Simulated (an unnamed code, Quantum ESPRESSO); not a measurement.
# Screening and band shifts of honeycomb PbTe, 1 layer, part 3 of 7

Aim: how honeycomb PbTe, 1 layer screens a field along its normal, and what the field does to its bands.

Quantum ESPRESSO 7.5; plane-wave DFT, vdW-DF-cx, GBRV ultrasoft pseudopotentials made under PBE; geometry and cross-check by the unnamed code with PAW datasets.

So far. Step 3 (Ground state: no field): The run needed 13 iterations to bring the estimated error under 1e-09 Ry; the largest force on any atom, held or free, is 0.14 eV/Å. Step 4 (Potential by pp.x): The vacuum is flat to 0.4 meV/Å, so its level is well defined. Inside the slab the curve depends on the local part of the pseudopotentials; only the vacuum level has a meaning of its own.

## (5) Bands along a path: no field

The density is frozen and the levels are solved along a path.

f0.bands.in reads:

```
&control
  prefix = 'f0.bands'
  outdir = './out'
  pseudo_dir = './pseudo'
  calculation = 'bands'
  tefield = .true.
  dipfield = .true.
/
&system
  ibrav = 0
  nat = 2
  ntyp = 2
  ecutwfc = 40
  ecutrho = 200
  input_dft = 'vdw-df-cx'
  occupations = 'smearing'
  smearing = 'fd'
  degauss = 0.004
  edir = 3
  emaxpos = 0.97
  eopreg = 0.04
  eamp = 0.0
  nbnd = 16
/
&electrons
  conv_thr = 1e-07
  mixing_beta = 0.4
  electron_maxstep = 120
  mixing_mode = 'local-TF'
/
ATOMIC_SPECIES
  Te  127.6000  te_pbe_v1.uspp.F.UPF
  Pb  207.2000  pb_pbe_v1.uspp.F.UPF
CELL_PARAMETERS angstrom
  4.33985851211614 0.00000000000000 0.00000000000000
  -2.16992925605807 3.75842772032271 -0.00000000000000
  0.00000000000000 0.00000000000000 18.70000000000000
ATOMIC_POSITIONS crystal
  Te  0.666666666667 0.333333333333 0.455019670102
  Pb  0.333333333333 0.666666666667 0.544980329898
K_POINTS crystal_b
4
  0.0000000000 0.0000000000 0.0000000000 14
  0.5000000000 0.0000000000 0.0000000000 14
  0.3333333333 0.3333333333 0.0000000000 14
  0.0000000000 0.0000000000 0.0000000000 1
```

Command:

```
> cp -r out/f0.save out/f0.bands.save
> cp out/f0.xml out/f0.bands.xml
> OMP_NUM_THREADS=1 mpirun -n 4 pw.x -nk 4 -in f0.bands.in > f0.bands.out
```

The log of the run:

```text
[banner, memory and clock lines left out]
Program PWSCF v.7.5 starts

          URL

     Presently no symmetry can be used with electric field

     IMPORTANT: XC functional enforced from input :
     Exchange-correlation= VDW-DF-CX
                           (   1   4  27   0   1   0   0)
     Any further DFT definition will be discarded
     Please, verify this is what you really want

     Atomic positions and unit cell read from directory:
     ./out/f0.bands.save/

     G-vector sticks info

     bravais-lattice index     =            0
     lattice parameter (alat)  =       8.2011  a.u.
     unit-cell volume          =    2058.3536 (a.u.)^3
     number of atoms/cell      =            2
     number of atomic types    =            2
     number of electrons       =        20.00
     number of Kohn-Sham states=           16
     kinetic-energy cutoff     =      40.0000  Ry
     charge density cutoff     =     200.0000  Ry
     Exchange-correlation= VDW-DF-CX
                           (   1   4  27   0   1   0   0)

     celldm(1)=   8.201144  celldm(2)=   0.000000  celldm(3)=   0.000000
     celldm(4)=   0.000000  celldm(5)=   0.000000  celldm(6)=   0.000000

     crystal axes: (cart. coord. in units of alat)
               a(1) = (   1.000000   0.000000   0.000000 )
               a(2) = (  -0.500000   0.866025  -0.000000 )
               a(3) = (   0.000000   0.000000   4.308896 )

     reciprocal axes: (cart. coord. in units 2 pi/alat)
               b(1) = (  1.000000  0.577350 -0.000000 )
               b(2) = (  0.000000  1.154701  0.000000 )
               b(3) = ( -0.000000  0.000000  0.232078 )

     PseudoPot. # 1 for Te read from file:
     ./pseudo/te_pbe_v1.uspp.F.UPF
     Pseudo is Ultrasoft + core correction, Zval =  6.0
     Generated by new atomic code, or converted to UPF format
     Using radial grid of  891 points,  5 beta functions with:
                l(1) =   0
                l(2) =   0
                l(3) =   1
                l(4) =   1
                l(5) =   2
     Q(r) pseudized with  6 coefficients,  rinner =    1.800   1.800   1.800
                                                       1.800   1.800

     PseudoPot. # 2 for Pb read from file:
     ./pseudo/pb_pbe_v1.uspp.F.UPF
     Pseudo is Ultrasoft + core correction, Zval = 14.0
     Generated by new atomic code, or converted to UPF format
     Using radial grid of  899 points,  6 beta functions with:
                l(1) =   0
                l(2) =   0
                l(3) =   1
                l(4) =   1
                l(5) =   2
                l(6) =   2
     Q(r) pseudized with  6 coefficients,  rinner =    1.000   1.000   1.000
                                                       1.000   1.000

     atomic species   valence    mass     pseudopotential
     Te                6.00   127.60000     Te( 1.00)
     Pb               14.00   207.20000     Pb( 1.00)

     No symmetry found

   Cartesian axes

     site n.     atom                  positions (alat units)
         1        Te     tau(   1) = (   0.5000000   0.2886751   1.9606325  )
         2        Pb     tau(   2) = (  -0.0000000   0.5773503   2.3482637  )

     number of k points=    43  Fermi-Dirac smearing, width (Ry)=  0.0040
                       cart. coord. in units 2pi/alat
        k(    1) = (   0.0000000   0.0000000   0.0000000), wk =   0.0465116
        k(    2) = (   0.0357143   0.0206197   0.0000000), wk =   0.0465116
        k(    3) = (   0.0714286   0.0412393   0.0000000), wk =   0.0465116
        k(    4) = (   0.1071429   0.0618590   0.0000000), wk =   0.0465116
        k(    5) = (   0.1428571   0.0824786   0.0000000), wk =   0.0465116
        k(    6) = (   0.1785714   0.1030983   0.0000000), wk =   0.0465116
        k(    7) = (   0.2142857   0.1237179   0.0000000), wk =   0.0465116
        k(    8) = (   0.2500000   0.1443376   0.0000000), wk =   0.0465116
        k(    9) = (   0.2857143   0.1649572   0.0000000), wk =   0.0465116
        k(   10) = (   0.3214286   0.1855769   0.0000000), wk =   0.0465116
        k(   11) = (   0.3571429   0.2061965   0.0000000), wk =   0.0465116
        k(   12) = (   0.3928571   0.2268162   0.0000000), wk =   0.0465116
        k(   13) = (   0.4285714   0.2474358   0.0000000), wk =   0.0465116
        k(   14) = (   0.4642857   0.2680555   0.0000000), wk =   0.0465116
        k(   15) = (   0.5000000   0.2886751   0.0000000), wk =   0.0465116
        k(   16) = (   0.4880952   0.3092948   0.0000000), wk =   0.0465116
        k(   17) = (   0.4761905   0.3299144   0.0000000), wk =   0.0465116
        k(   18) = (   0.4642857   0.3505341   0.0000000), wk =   0.0465116
        k(   19) = (   0.4523810   0.3711537   0.0000000), wk =   0.0465116
        k(   20) = (   0.4404762   0.3917734   0.0000000), wk =   0.0465116
        k(   21) = (   0.4285714   0.4123930   0.0000000), wk =   0.0465116
        k(   22) = (   0.4166667   0.4330127   0.0000000), wk =   0.0465116
        k(   23) = (   0.4047619   0.4536324   0.0000000), wk =   0.0465116
        k(   24) = (   0.3928571   0.4742520   0.0000000), wk =   0.0465116
        k(   25) = (   0.3809524   0.4948717   0.0000000), wk =   0.0465116
        k(   26) = (   0.3690476   0.5154913   0.0000000), wk =   0.0465116
        k(   27) = (   0.3571429   0.5361110   0.0000000), wk =   0.0465116
        k(   28) = (   0.3452381   0.5567306   0.0000000), wk =   0.0465116
        k(   29) = (   0.3333333   0.5773503   0.0000000), wk =   0.0465116
        k(   30) = (   0.3095238   0.5361110   0.0000000), wk =   0.0465116
        k(   31) = (   0.2857143   0.4948717   0.0000000), wk =   0.0465116
        k(   32) = (   0.2619048   0.4536324   0.0000000), wk =   0.0465116
        k(   33) = (   0.2380952   0.4123930   0.0000000), wk =   0.0465116
        k(   34) = (   0.2142857   0.3711537   0.0000000), wk =   0.0465116
        k(   35) = (   0.1904762   0.3299144   0.0000000), wk =   0.0465116
        k(   36) = (   0.1666667   0.2886751   0.0000000), wk =   0.0465116
        k(   37) = (   0.1428571   0.2474358   0.0000000), wk =   0.0465116
        k(   38) = (   0.1190476   0.2061965   0.0000000), wk =   0.0465116
        k(   39) = (   0.0952381   0.1649572   0.0000000), wk =   0.0465116
        k(   40) = (   0.0714286   0.1237179   0.0000000), wk =   0.0465116
        k(   41) = (   0.0476190   0.0824786   0.0000000), wk =   0.0465116
        k(   42) = (   0.0238095   0.0412393   0.0000000), wk =   0.0465116
        k(   43) = (   0.0000000   0.0000000   0.0000000), wk =   0.0465116

     Dense  grid:    98367 G-vectors     FFT dimensions: (  40,  40, 160)

[...]
k = 0.2500 0.1443 0.0000 (  8776 PWs)   bands (ev):

   -18.6801 -18.6493 -18.6267 -18.6151 -18.6010 -12.9700  -9.2232  -4.2858
    -3.0730  -2.7378  -0.5716   1.0585   1.5425   1.8364   2.6954   3.1672

          k = 0.2857 0.1650 0.0000 (  8790 PWs)   bands (ev):

   -18.6840 -18.6466 -18.6287 -18.6143 -18.5983 -12.8382  -9.3196  -4.4650
    -3.1832  -2.8353  -0.6069   1.0782   1.5681   1.9842   2.8601   3.3014

          k = 0.3214 0.1856 0.0000 (  8788 PWs)   bands (ev):

   -18.6878 -18.6443 -18.6304 -18.6132 -18.5957 -12.7005  -9.4327  -4.5949
    -3.2823  -2.9582  -0.5995   1.0363   1.5789   2.1534   3.0612   3.4031

          k = 0.3571 0.2062 0.0000 (  8790 PWs)   bands (ev):

   -18.6913 -18.6425 -18.6320 -18.6120 -18.5933 -12.5634  -9.5553  -4.6785
    -3.3671  -3.0941  -0.5549   0.9477   1.5793   2.3514   3.2940   3.4600

          k = 0.3929 0.2268 0.0000 (  8798 PWs)   bands (ev):

   -18.6942 -18.6412 -18.6332 -18.6107 -18.5913 -12.4359  -9.6765  -4.7230
    -3.4352  -3.2273  -0.4858   0.8375   1.5740   2.5705   3.4471   3.5849

          k = 0.4286 0.2474 0.0000 (  8804 PWs)   bands (ev):

   -18.6964 -18.6404 -18.6341 -18.6097 -18.5898 -12.3296  -9.7814  -4.7396
    -3.4850  -3.3408  -0.4096   0.7303   1.5671   2.7874   3.4586   3.8720

          k = 0.4643 0.2681 0.0000 (  8814 PWs)   bands (ev):

   -18.6978 -18.6399 -18.6347 -18.6090 -18.5889 -12.2580  -9.8536  -4.7415
    -3.5153  -3.4180  -0.3477   0.6500   1.5617   2.9523   3.5141   4.0757

          k = 0.5000 0.2887 0.0000 (  8826 PWs)   bands (ev):

   -18.6983 -18.6398 -18.6349 -18.6087 -18.5886 -12.2325  -9.8796  -4.7405
    -3.5255  -3.4454  -0.3233   0.6196   1.5596   3.0101   3.5915   3.9347

          k = 0.4881 0.3093 0.0000 (  8804 PWs)   bands (ev):

   -18.6981 -18.6399 -18.6348 -18.6088 -18.5886 -12.2302  -9.8806  -4.7400
    -3.5496  -3.4362  -0.3037   0.6232   1.5422   3.0168   3.5982   3.9404

          k = 0.4762 0.3299 0.0000 (  8808 PWs)   bands (ev):

   -18.6978 -18.6402 -18.6345 -18.6091 -18.5886 -12.2234  -9.8838  -4.7388
    -3.6055  -3.4225  -0.2488   0.6350   1.4935   3.0371   3.6177   3.9569

          k = 0.4643 0.3505 0.0000 (  8790 PWs)   bands (ev):

   -18.6973 -18.6407 -18.6340 -18.6095 -18.5887 -12.2123  -9.8891  -4.7378
    -3.6786  -3.4131  -0.1694   0.6575   1.4224   3.0715   3.6481   3.9832

          k = 0.4524 0.3712 0.0000 (  8790 PWs)   bands (ev):

   -18.6966 -18.6414 -18.6334 -18.6101 -18.5888 -12.1972  -9.8966  -4.7386
    -3.7600  -3.4084  -0.0829   0.6964   1.3414   3.1205   3.6876   4.0184

          k = 0.4405 0.3918 0.0000 (  8798 PWs)   bands (ev):

   -18.6958 -18.6421 -18.6326 -18.6108 -18.5888 -12.1783  -9.9063  -4.7436
    -3.8410  -3.4080  -0.0104   0.7592   1.2630   3.1851   3.7352   4.0616

          k = 0.4286 0.4124 0.0000 (  8792 PWs)   bands (ev):

   -18.6949 -18.6430 -18.6317 -18.6116 -18.5889 -12.1565  -9.9182  -4.7554
    -3.9131  -3.4118   0.0298   0.8511   1.1978   3.2661   3.7906   4.1126

          k = 0.4167 0.4330 0.0000 (  8806 PWs)   bands (ev):

   -18.6940 -18.6439 -18.6306 -18.6126 -18.5890 -12.1322  -9.9320  -4.7763
    -3.9688  -3.4202   0.0321   0.9665   1.1532   3.3637   3.8537   4.1711

          k = 0.4048 0.4536 0.0000 (  8808 PWs)   bands (ev):

   -18.6931 -18.6448 -18.6294 -18.6137 -18.5891 -12.1065  -9.9475  -4.8067
    -4.0039  -3.4338   0.0040   1.0830   1.1393   3.4770   3.9242   4.2370

          k = 0.3929 0.4743 0.0000 (  8800 PWs)   bands (ev):

   -18.6923 -18.6456 -18.6281 -18.6148 -18.5893 -12.0805  -9.9641  -4.8444
    -4.0176  -3.4528  -0.0420   1.1114   1.2274   3.6023   4.0015   4.3097

          k = 0.3810 0.4949 0.0000 (  8792 PWs)   bands (ev):

   -18.6916 -18.6463 -18.6268 -18.6160 -18.5893 -12.0554  -9.9810  -4.8848
    -4.0128  -3.4774  -0.0937   1.1203   1.3319   3.7319   4.0831   4.3866

          k = 0.3690 0.5155 0.0000 (  8794 PWs)   bands (ev):

   -18.6911 -18.6469 -18.6255 -18.6171 -18.5894 -12.0328  -9.9969  -4.9226
    -3.9946  -3.5063  -0.1418   1.1358   1.4134   3.8540   4.1649   4.4592

          k = 0.3571 0.5361 0.0000 (  8808 PWs)   bands (ev):

   -18.6907 -18.6473 -18.6242 -18.6183 -18.5895 -12.0144 -10.0105  -4.9533
    -3.9693  -3.5368  -0.1798   1.1544   1.4672   3.9546   4.2423   4.5089

          k = 0.3452 0.5567 0.0000 (  8804 PWs)   bands (ev):

   -18.6905 -18.6475 -18.6232 -18.6192 -18.5895 -12.0020 -10.0200  -4.9734
    -3.9457  -3.5627  -0.2039   1.1707   1.4944   4.0224   4.3129   4.5183

          k = 0.3333 0.5774 0.0000 (  8784 PWs)   bands (ev):

   -18.6905 -18.6476 -18.6227 -18.6196 -18.5895 -11.9976 -10.0236  -4.9804
    -3.9351  -3.5738  -0.2121   1.1779   1.5013   4.0489   4.3509   4.5025

          k = 0.3095 0.5361 0.0000 (  8798 PWs)   bands (ev):

   -18.6906 -18.6474 -18.6239 -18.6186 -18.5895 -12.0182 -10.0062  -4.9505
    -3.9844  -3.5216  -0.1803   1.1346   1.4951   3.8842   4.3263   4.5316

          k = 0.2857 0.4949 0.0000 (  8776 PWs)   bands (ev):

   -18.6907 -18.6469 -18.6256 -18.6173 -18.5896 -12.0836  -9.9495  -4.8599
    -4.0972  -3.3959  -0.0949   1.0051   1.5000   3.5289   4.3162   4.5124

          k = 0.2619 0.4536 0.0000 (  8790 PWs)   bands (ev):

   -18.6903 -18.6464 -18.6270 -18.6166 -18.5900 -12.1915  -9.8540  -4.7117
    -4.2184  -3.2429   0.0153   0.8495   1.5000   3.1621   4.0933   4.2511

          k = 0.2381 0.4124 0.0000 (  8782 PWs)   bands (ev):

   -18.6893 -18.6462 -18.6279 -18.6163 -18.5909 -12.3318  -9.7293  -4.5142
    -4.3149  -3.0857   0.0907   0.7534   1.4754   2.8216   3.7667   4.0080

          k = 0.2143 0.3712 0.0000 (  8786 PWs)   bands (ev):

   -18.6875 -18.6465 -18.6281 -18.6163 -18.5925 -12.4917  -9.5895  -4.3802
    -4.2622  -2.9385   0.0651   0.7865   1.4241   2.5179   3.4561   3.7657

          k = 0.1905 0.3299 0.0000 (  8788 PWs)   bands (ev):

   -18.6849 -18.6474 -18.6278 -18.6165 -18.5948 -12.6589  -9.4493  -4.3712
    -3.9942  -2.8121  -0.0273   0.8960   1.3616   2.2559   3.1775   3.5426

          k = 0.1667 0.2887 0.0000 (  8794 PWs)   bands (ev):

   -18.6817 -18.6490 -18.6268 -18.6166 -18.5977 -12.8235  -9.3210  -4.2964
    -3.7048  -2.7143  -0.1197   0.9649   1.3273   2.0374   2.9338   3.3415

          k = 0.1429 0.2474 0.0000 (  8788 PWs)   bands (ev):

   -18.6781 -18.6512 -18.6254 -18.6166 -18.6010 -12.9778  -9.2134  -4.1474
    -3.4133  -2.6486  -0.1844   0.9321   1.3396   1.8593   2.7256   3.1569

          k = 0.1190 0.2062 0.0000 (  8783 PWs)   bands (ev):

   -18.6745 -18.6539 -18.6235 -18.6166 -18.6042 -13.1161  -9.1301  -3.9260
    -3.1385  -2.6125  -0.2247   0.8563   1.3355   1.7078   2.5496   2.9861

          k = 0.0952 0.1650 0.0000 (  8799 PWs)   bands (ev):

   -18.6710 -18.6568 -18.6215 -18.6165 -18.6072 -13.2340  -9.0707  -3.6420
    -2.8990  -2.5989  -0.2736   0.8100   1.2920   1.5586   2.3991   2.8336

          k = 0.0714 0.1237 0.0000 (  8813 PWs)   bands (ev):

   -18.6681 -18.6596 -18.6196 -18.6164 -18.6097 -13.3286  -9.0315  -3.3156
    -2.7105  -2.5955  -0.3842   0.8445   1.2319   1.4044   2.2722   2.7047

          k = 0.0476 0.0825 0.0000 (  8811 PWs)   bands (ev):

   -18.6659 -18.6619 -18.6179 -18.6163 -18.6116 -13.3976  -9.0079  -2.9873
    -2.6039  -2.5617  -0.5761   0.9621   1.1758   1.2700   2.1754   2.5998

          k = 0.0238 0.0412 0.0000 (  8837 PWs)   bands (ev):

   -18.6645 -18.6634 -18.6167 -18.6162 -18.6128 -13.4395  -8.9956  -2.7596
    -2.5399  -2.4905  -0.7893   1.0961   1.1337   1.1876   2.1150   2.5225

          k = 0.0000 0.0000 0.0000 (  8849 PWs)   bands (ev):

   -18.6640 -18.6640 -18.6162 -18.6162 -18.6133 -13.4536  -8.9919  -2.7106
    -2.4656  -2.4656  -0.8914   1.1080   1.1637   1.1637   2.0944   2.4916

     XML data file, pseudopotentials, collected wavefunctions

Note: The following floating-point exceptions are signalling: IEEE_UNDERFLOW_FLAG
Note: The following floating-point exceptions are signalling: IEEE_UNDERFLOW_FLAG
Note: The following floating-point exceptions are signalling: IEEE_UNDERFLOW_FLAG
Note: The following floating-point exceptions are signalling: IEEE_UNDERFLOW_FLAG
[key lines of the parts left out:]
Dipole field          0.0014 Ry au,
```

Read from the output:

| Property | Result |
| --- | --- |
| conduction bottom, on the run's zero | -0.8914 eV |

Band numbers count within the set of bands kept for display. The electronic bands at the labelled points (eV, zero at the highest filled level of the SCF mesh; v1 is the highest filled band, c1 the lowest empty one):

```csv
point,v4,v3,v2,v1,c1,c2,c3,c4
Γ,-6.53,-0.24,0.00,0.00,1.57,3.57,3.63,3.63
halfway,-6.76,-1.82,-0.61,-0.27,1.89,3.52,4.01,4.30
M,-7.41,-2.27,-1.06,-0.98,2.14,3.09,4.03,5.48
halfway,-7.47,-2.31,-1.50,-0.95,2.50,3.43,3.62,5.83
K,-7.56,-2.51,-1.47,-1.11,2.25,3.64,3.97,6.51
halfway,-6.86,-1.83,-1.24,-0.25,2.35,3.43,3.79,4.50
Γ,-6.53,-0.24,0.00,0.00,1.57,3.57,3.63,3.63
```

The electronic bands as a text plot (rows in eV, shown from -7.6 to 5.0 only):

```
    4.7 |++++++++   ++++                           +++   ++++++++
    4.2 |       ++++++++++++++++       ++++++++++     +++++
    3.7 |+++++++++++++++        ++++++++++++++   ++++++++++++++++
    3.1 |    ++++       +++++++++++           ++++++    +++++
    2.6 |                       ++++++      ++++++++
    2.1 |    +++++++++++++++++++      ++++++        ++++++++++
    1.6 |++++                                                 +++
    1.0 |
    0.5 |
    0.0 |**********                                 *************
   -0.5 | ****  **********                    ******    ***  ***
   -1.0 |     **     *************************      **** ****
   -1.6 |       ****             **************  ***  ***
   -2.1 |           *****************         ********
   -2.6 |                            *********
   -3.1 |
   -3.6 |
   -4.2 |
   -4.7 |
   -5.2 |
   -5.7 |
   -6.3 |
   -6.8 |**************                            **************
   -7.3 |              ****************************
         Γ                   M           K                      Γ
```

Along this path the valence top lies at Γ and the conduction bottom at Γ.

(Continued in part 4 of 7.)

[Logs are printed without paths, hosts, clocks, repeated set-up lines and the standing remarks that a program may print on its own settings, such as how far it seeks lower states.]

[Hosts, paths, dates, database ids (printed as entryN), source tags and the programs' standing remarks are cut or masked in the printed files.]

[Maps of the electrostatic potential energy from the unnamed code leave out the sawtooth potential of an applied field or a dipole correction, so their vacuum need not be flat; planar profiles and work functions include it.]
